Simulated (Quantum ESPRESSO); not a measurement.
# ZnS (4H polytype, cell built by hand): band edges, effective masses and transport, part 2 of 6

Wanted: the gap, valleys, effective masses and constant-relaxation-time transport of ZnS (4H polytype, cell built by hand).

Quantum ESPRESSO 7.5; DFT PBEsol, scalar-relativistic, plane waves, GBRV ultrasoft pseudopotentials.

So far, gap on the ground-state mesh (eV): step 2 (a first look on a coarse mesh) 2.00.

**3. Relaxation**

Gaps and masses hang on the geometry, which is therefore relaxed at this level first.

The input, relax.in:

```
&control
   calculation = 'vc-relax'
   prefix = 'x'
   outdir = './tmp'
   pseudo_dir = './pseudo'
   tprnfor = .true.
   tstress = .true.
   forc_conv_thr = 2.0d-05
   etot_conv_thr = 1.0d-07
   nstep = 40
/
&system
   ibrav = 0
   nat = 8
   ntyp = 2
   ecutwfc = 45.0
   ecutrho = 270.0
   occupations = 'fixed'
   nbnd = 54
/
&electrons
   conv_thr = 1.0d-11
   mixing_beta = 0.7
   electron_maxstep = 100
/
&ions
/
&cell
   press_conv_thr = 0.1
/
ATOMIC_SPECIES
 Zn     65.3800  Zn.upf
 S      32.0600  S.upf
CELL_PARAMETERS angstrom
     3.823000000    0.000000000    0.000000000
    -1.911500000    3.310815000    0.000000000
     0.000000000    0.000000000   12.485866000
ATOMIC_POSITIONS crystal
 Zn     0.666667000   0.333333000   0.000000000
 Zn     0.000000000   0.000000000   0.250000000
 Zn     0.333333000   0.666667000   0.500000000
 Zn     0.000000000   0.000000000   0.750000000
 S      0.666667000   0.333333000   0.187500000
 S      0.000000000   0.000000000   0.437500000
 S      0.333333000   0.666667000   0.687500000
 S      0.000000000   0.000000000   0.937500000
K_POINTS automatic
 9 9 2 0 0 0
```

Launch:

```sh
> OMP_NUM_THREADS=1 mpirun -n 4 pw.x -nk 4 -in relax.in > relax.out
```

Log:

```text
[banner, memory and clock lines left out]
Program PWSCF v.7.5

     Message from routine setup:
     using ibrav=0 with symmetry is DISCOURAGED, use correct ibrav instead

     G-vector sticks info

     bravais-lattice index     =            0
     lattice parameter (alat)  =       7.2244  a.u.
     unit-cell volume          =    1066.4843 (a.u.)^3
     number of atoms/cell      =            8
     number of atomic types    =            2
     number of electrons       =       104.00
     number of Kohn-Sham states=           54
     kinetic-energy cutoff     =      45.0000  Ry
     charge density cutoff     =     270.0000  Ry
     scf convergence threshold =      1.0E-11
     mixing beta               =       0.7000
     number of iterations used =            8  plain     mixing
     energy convergence thresh.=      1.0E-07
     force convergence thresh. =      2.0E-05
     press convergence thresh. =      1.0E-01
     Exchange-correlation= SLA  PW   PSX  PSC
                           (   1   4  10   8   0   0   0)
     nstep                     =           40

     celldm(1)=   7.224423  celldm(2)=   0.000000  celldm(3)=   0.000000
     celldm(4)=   0.000000  celldm(5)=   0.000000  celldm(6)=   0.000000

     crystal axes: (cart. coord. in units of alat)
               a(1) = (   1.000000   0.000000   0.000000 )
               a(2) = (  -0.500000   0.866025   0.000000 )
               a(3) = (   0.000000   0.000000   3.265986 )

     reciprocal axes: (cart. coord. in units 2 pi/alat)
               b(1) = (  1.000000  0.577350 -0.000000 )
               b(2) = (  0.000000  1.154701  0.000000 )
               b(3) = (  0.000000 -0.000000  0.306186 )

     PseudoPot. # 1 for Zn read from file:
     ./pseudo/Zn.upf
     Pseudo is Ultrasoft, Zval = 20.0
     Using radial grid of  943 points,  6 beta functions with:
                l(1) =   0
                l(2) =   0
                l(3) =   1
                l(4) =   1
                l(5) =   2
                l(6) =   2
     Q(r) pseudized with  8 coefficients,  rinner =    1.100   1.100   1.100
                                                       1.100   1.100

     PseudoPot. # 2 for S  read from file:
     ./pseudo/S.upf
     Pseudo is Ultrasoft + core correction, Zval =  6.0
     Using radial grid of  907 points,  6 beta functions with:
                l(1) =   0
                l(2) =   0
                l(3) =   1
                l(4) =   1
                l(5) =   2
                l(6) =   2
     Q(r) pseudized with  8 coefficients,  rinner =    1.300   1.300   1.300
                                                       1.300   1.300

     atomic species   valence    mass     pseudopotential
     Zn               20.00    65.38000     Zn( 1.00)
     S                 6.00    32.06000     S ( 1.00)

     12 Sym. Ops. (no inversion) found ( 6 have fractional translation)

   Cartesian axes

     site n.     atom                  positions (alat units)
         1        Zn     tau(   1) = (   0.5000005   0.2886748   0.0000000  )
         2        Zn     tau(   2) = (   0.0000000   0.0000000   0.8164966  )
         3        Zn     tau(   3) = (  -0.0000005   0.5773505   1.6329932  )
         4        Zn     tau(   4) = (   0.0000000   0.0000000   2.4494898  )
         5        S      tau(   5) = (   0.5000005   0.2886748   0.6123724  )
         6        S      tau(   6) = (   0.0000000   0.0000000   1.4288690  )
         7        S      tau(   7) = (  -0.0000005   0.5773505   2.2453656  )
         8        S      tau(   8) = (   0.0000000   0.0000000   3.0618622  )

     number of k points=    24
                       cart. coord. in units 2pi/alat
        k(    1) = (   0.0000000   0.0000000   0.0000000), wk =   0.0123457
        k(    2) = (   0.0000000   0.0000000  -0.1530931), wk =   0.0123457
        k(    3) = (   0.0000000   0.1283001   0.0000000), wk =   0.0740741
        k(    4) = (   0.0000000   0.1283001  -0.1530931), wk =   0.0740741
        k(    5) = (   0.0000000   0.2566001   0.0000000), wk =   0.0740741
        k(    6) = (   0.0000000   0.2566001  -0.1530931), wk =   0.0740741
        k(    7) = (   0.0000000   0.3849002   0.0000000), wk =   0.0740741
        k(    8) = (   0.0000000   0.3849002  -0.1530931), wk =   0.0740741
        k(    9) = (   0.0000000   0.5132003   0.0000000), wk =   0.0740741
        k(   10) = (   0.0000000   0.5132003  -0.1530931), wk =   0.0740741
        k(   11) = (   0.1111111   0.1924501   0.0000000), wk =   0.0740741
        k(   12) = (   0.1111111   0.1924501  -0.1530931), wk =   0.0740741
        k(   13) = (   0.1111111   0.3207502   0.0000000), wk =   0.1481481
        k(   14) = (   0.1111111   0.3207502  -0.1530931), wk =   0.1481481
        k(   15) = (   0.1111111   0.4490502   0.0000000), wk =   0.1481481
        k(   16) = (   0.1111111   0.4490502  -0.1530931), wk =   0.1481481
[...]
Dense  grid:    79785 G-vectors     FFT dimensions: (  40,  40, 128)

     Smooth grid:    43517 G-vectors     FFT dimensions: (  32,  32, 108)

     Initial potential from superposition of free atoms

     starting charge     103.9993, renormalised to     104.0000
     Starting wfcs are   68 randomized atomic wfcs

     per-process dynamical memory:    90.8 Mb

     Self-consistent Calculation

     iteration #  1     ecut=    45.00 Ry     beta= 0.70
     Davidson diagonalization with overlap
     ethr =  1.00E-02,  avg # of iterations =  2.5

     Threshold (ethr) on eigenvalues was too large:
     Diagonalizing with lowered threshold

     Davidson diagonalization with overlap
     ethr =  3.74E-04,  avg # of iterations =  2.2

     total energy              =   -1941.31438574 Ry
     estimated scf accuracy    <       0.39253197 Ry

     iteration #  2     ecut=    45.00 Ry     beta= 0.70
     Davidson diagonalization with overlap
     ethr =  3.77E-04,  avg # of iterations =  3.4

     total energy              =   -1941.41287646 Ry
     estimated scf accuracy    <       0.33099466 Ry

     iteration #  3     ecut=    45.00 Ry     beta= 0.70
     Davidson diagonalization with overlap
     ethr =  3.18E-04,  avg # of iterations =  2.0

     total energy              =   -1941.48086509 Ry
     estimated scf accuracy    <       0.01005766 Ry

     iteration #  4     ecut=    45.00 Ry     beta= 0.70
     Davidson diagonalization with overlap
     c_bands:  1 eigenvalues not converged
     ethr =  9.67E-06,  avg # of iterations =  8.2

     total energy              =   -1941.48406631 Ry
     estimated scf accuracy    <       0.00085920 Ry

     iteration #  5     ecut=    45.00 Ry     beta= 0.70
[...]
number of k points=    24
                       cart. coord. in units 2pi/alat
[...]
k(   17) = (   0.1123584   0.5838312  -0.0000000), wk =   0.0740741
        k(   18) = (   0.1123584   0.5838312  -0.1544049), wk =   0.0740741
        k(   19) = (   0.2247167   0.3892208  -0.0000000), wk =   0.0740741
        k(   20) = (   0.2247167   0.3892208  -0.1544049), wk =   0.0740741
        k(   21) = (   0.2247167   0.5189610  -0.0000000), wk =   0.1481481
        k(   22) = (   0.2247167   0.5189610  -0.1544049), wk =   0.1481481
        k(   23) = (   0.3370751   0.5838312  -0.0000000), wk =   0.0246914
        k(   24) = (   0.3370751   0.5838312  -0.1544049), wk =   0.0246914

     Dense  grid:    77457 G-vectors     FFT dimensions: (  40,  40, 128)

     Smooth grid:    42147 G-vectors     FFT dimensions: (  32,  32, 100)

     Initial potential from superposition of free atoms

     starting charge     103.9993, renormalised to     104.0000
     Starting wfcs are   68 randomized atomic wfcs

     per-process dynamical memory:    96.2 Mb

     Self-consistent Calculation

[...]
c_bands:  1 eigenvalues not converged
     c_bands:  1 eigenvalues not converged
     c_bands:  1 eigenvalues not converged
     c_bands:  2 eigenvalues not converged
[...]
total energy              =   -1941.48593536 Ry
[...]
iteration #  9     ecut=    45.00 Ry     beta= 0.70
     Davidson diagonalization with overlap
     ethr =  4.13E-10,  avg # of iterations =  2.6

     total energy              =   -1941.48593530 Ry
     estimated scf accuracy    <       0.00000020 Ry

     iteration # 10     ecut=    45.00 Ry     beta= 0.70
     Davidson diagonalization with overlap
     ethr =  1.92E-10,  avg # of iterations =  2.6

     total energy              =   -1941.48593534 Ry
     estimated scf accuracy    <          5.7E-09 Ry

     iteration # 11     ecut=    45.00 Ry     beta= 0.70
     Davidson diagonalization with overlap
     ethr =  5.49E-12,  avg # of iterations =  6.4

     total energy              =   -1941.48593535 Ry
     estimated scf accuracy    <          4.3E-09 Ry

     iteration # 12     ecut=    45.00 Ry     beta= 0.70
     Davidson diagonalization with overlap
     ethr =  4.10E-12,  avg # of iterations =  2.0

     total energy              =   -1941.48593535 Ry
     estimated scf accuracy    <          4.7E-10 Ry

     iteration # 13     ecut=    45.00 Ry     beta= 0.70
     Davidson diagonalization with overlap
     ethr =  4.53E-13,  avg # of iterations =  2.9

     total energy              =   -1941.48593535 Ry
     estimated scf accuracy    <          2.4E-11 Ry

     iteration # 14     ecut=    45.00 Ry     beta= 0.70
     Davidson diagonalization with overlap
     ethr =  1.00E-13,  avg # of iterations =  2.0

     total energy              =   -1941.48593535 Ry
     estimated scf accuracy    <          6.0E-12 Ry

     iteration # 15     ecut=    45.00 Ry     beta= 0.70
     Davidson diagonalization with overlap
     ethr =  1.00E-13,  avg # of iterations =  1.0

     total energy              =   -1941.48593535 Ry
     estimated scf accuracy    <          5.3E-13 Ry

     iteration # 16     ecut=    45.00 Ry     beta= 0.70
     Davidson diagonalization with overlap
     ethr =  1.00E-13,  avg # of iterations =  1.0

     End of self-consistent calculation

          k = 0.0000 0.0000 0.0000 (  5275 PWs)   bands (ev):

[...]
k =-0.0000 0.1297-0.0000 (  5283 PWs)   bands (ev):

[...]
k =-0.0000 0.1297-0.1544 (  5296 PWs)   bands (ev):

[...]
k =-0.0000 0.2595-0.0000 (  5287 PWs)   bands (ev):

[...]
k =-0.0000 0.2595-0.1544 (  5286 PWs)   bands (ev):

[...]
k =-0.0000 0.3892-0.0000 (  5265 PWs)   bands (ev):

[...]
k =-0.0000 0.3892-0.1544 (  5286 PWs)   bands (ev):

[...]
k =-0.0000 0.5190-0.0000 (  5286 PWs)   bands (ev):

[...]
k =-0.0000 0.5190-0.1544 (  5252 PWs)   bands (ev):

[...]
k = 0.1124 0.5838-0.0000 (  5266 PWs)   bands (ev):

  -117.5946-117.5945-117.5866-117.5866 -71.9242 -71.9242 -71.9241 -71.9241
[...]
k = 0.1124 0.5838-0.1544 (  5272 PWs)   bands (ev):

  -117.5946-117.5945-117.5866-117.5866 -71.9242 -71.9241 -71.9241 -71.9241
[...]
k = 0.2247 0.3892-0.0000 (  5268 PWs)   bands (ev):

  -117.5946-117.5945-117.5866-117.5866 -71.9242 -71.9241 -71.9241 -71.9241
[...]
k = 0.2247 0.3892-0.1544 (  5256 PWs)   bands (ev):

  -117.5946-117.5945-117.5866-117.5866 -71.9241 -71.9241 -71.9241 -71.9241
[...]
5.1259   5.1259   5.9968   5.9968  11.5192  11.5193

          k = 0.2247 0.5190-0.0000 (  5265 PWs)   bands (ev):

  -117.5946-117.5945-117.5866-117.5866 -71.9242 -71.9241 -71.9241 -71.9241
[...]
4.9914   5.1933   5.5585   5.6045  11.1404  11.4611

          k = 0.2247 0.5190-0.1544 (  5252 PWs)   bands (ev):

  -117.5946-117.5945-117.5866-117.5866 -71.9242 -71.9241 -71.9241 -71.9241
[...]
4.9084   4.9085   5.6598   5.6599  11.4088  11.4088

          k = 0.3371 0.5838-0.0000 (  5250 PWs)   bands (ev):

  -117.5946-117.5945-117.5866-117.5866 -71.9241 -71.9241 -71.9241 -71.9241
[...]
0.7600   0.8231   0.8612   0.8612   0.9886   1.0245   1.0412   1.0412
     1.0811   1.0811   1.1320   1.1320   1.3458   1.4173   1.4173   1.4687
     2.1633   2.2382   2.2382   2.6289   3.4079   3.4079   4.4473   4.4473
     4.6301   5.2026   5.2026   5.6629  11.5185  11.8657

          k = 0.3371 0.5838-0.1544 (  5244 PWs)   bands (ev):

  -117.5946-117.5945-117.5866-117.5866 -71.9241 -71.9241 -71.9241 -71.9241
   -71.9228 -71.9227 -71.9161 -71.9161 -71.9157 -71.9156 -71.9156 -71.9156
    -5.0503  -5.0503  -5.0346  -5.0345   0.6491   0.6491   0.7707   0.7707
     0.7930   0.7931   0.8440   0.8441   1.0022   1.0022   1.0455   1.0455
     1.0807   1.0807   1.1171   1.1171   1.4064   1.4064   1.4315   1.4315
     2.2048   2.2048   2.3665   2.3666   3.5728   3.5728   4.1698   4.1698
     5.1557   5.1557   5.3651   5.3652  11.2750  11.2751

     highest occupied, lowest unoccupied level (ev):     7.0803    9.2109

!    total energy              =   -1941.48593535 Ry
     estimated scf accuracy    <          3.0E-14 Ry

     The total energy is the sum of the following terms:
     one-electron contribution =   -1804.55056968 Ry
     hartree contribution      =     930.16166147 Ry
     xc contribution           =    -200.61903105 Ry
     ewald contribution        =    -866.47799609 Ry

     convergence has been achieved in  16 iterations

     Forces acting on atoms (cartesian axes, Ry/au):

     atom    1 type  1   force =     0.00000000    0.00000000   -0.00000858
     atom    2 type  1   force =    -0.00000000   -0.00000000    0.00000273
     atom    3 type  1   force =    -0.00000000   -0.00000000   -0.00000858
     atom    4 type  1   force =     0.00000000    0.00000000    0.00000273
     atom    5 type  2   force =     0.00000000    0.00000000   -0.00000940
     atom    6 type  2   force =    -0.00000000   -0.00000000    0.00001524
     atom    7 type  2   force =     0.00000000    0.00000000   -0.00000940
     atom    8 type  2   force =    -0.00000000    0.00000000    0.00001524

     Total force =     0.000028     Total SCF correction =     0.000001

     Computing stress (Cartesian axis) and pressure

          total   stress  (Ry/bohr**3)                   (kbar)     P=        0.43
   0.00000298   0.00000000  -0.00000000            0.44        0.00       -0.00
  -0.00000000   0.00000298  -0.00000000           -0.00        0.44       -0.00
  -0.00000000  -0.00000000   0.00000276           -0.00       -0.00        0.41

     XML data file, charge density, pseudopotentials, collected wavefunctions
```

Elapsed: 7.3 min, on 4 MPI ranks of Arm Neoverse V2, shared host; peak memory 0.21 GiB.

Step by step:

```tsv
step	energy less that of the first step (eV)	largest force (eV/Å)	volume (Å³)
1	0.0000	0.0319	158.04
2	-0.0211	0.0216	156.23
3	-0.0349	0.0151	153.56
4	-0.0351	0.0114	153.22
5	-0.0351	0.0092	153.22
6	-0.0351	0.0064	153.22
7	-0.0351	0.0037	153.23
8	-0.0352	0.0033	153.23
9	-0.0352	0.0025	153.24
10	-0.0352	0.0016	153.23
11	-0.0352	0.0004	153.23
12	-0.0243	0.0004	153.23
```

```tsv
conventional cell, symmetrised	before	after	change
a (Å)	3.823	3.781	-1.1 %
b (Å)	3.823	3.781	-1.1 %
c (Å)	12.486	12.380	-0.8 %
volume (Å³/atom)	19.75	19.15	-3.0 %
```

The relaxed structure:

```cif
data_structure
_symmetry_space_group_name_H-M 'P 1'
_symmetry_Int_Tables_number 1
_cell_length_a 3.7806
_cell_length_b 3.7806
_cell_length_c 12.3798
_cell_angle_alpha 90.000
_cell_angle_beta 90.000
_cell_angle_gamma 120.000
_cell_volume 153.23
loop_
_atom_site_label
_atom_site_type_symbol
_atom_site_fract_x
_atom_site_fract_y
_atom_site_fract_z
_atom_site_occupancy
Zn1 Zn 0.66667 0.33333 0.00007 1
Zn2 Zn 0.00000 0.00000 0.25015 1
Zn3 Zn 0.33333 0.66667 0.50007 1
Zn4 Zn 0.00000 0.00000 0.75015 1
S5 S 0.66667 0.33333 0.18757 1
S6 S 0.00000 0.00000 0.43721 1
S7 S 0.33333 0.66667 0.68757 1
S8 S 0.00000 0.00000 0.93721 1
```

Numbers from this step:

- free energy: -26415.2618 eV
- energy per atom: -3301.9077 eV
- volume per atom: 19.15 Å³
- pressure: 0.04300 GPa
- gap on the ground-state mesh: 2.131 eV

The relaxation ends with a largest force of 3.9e-4 eV/Å.

(Part 2 of 6 ends here.)

[Launcher and loader lines and one remark on files are left out of these logs.]

[Logs are printed without paths, hosts, clocks, repeated set-up lines and the standing remarks that a program may print on its own settings, such as how far it seeks lower states.]

[Hosts, paths, dates, database ids (printed as entryN), source tags and the programs' standing remarks are cut or masked in the printed files.]
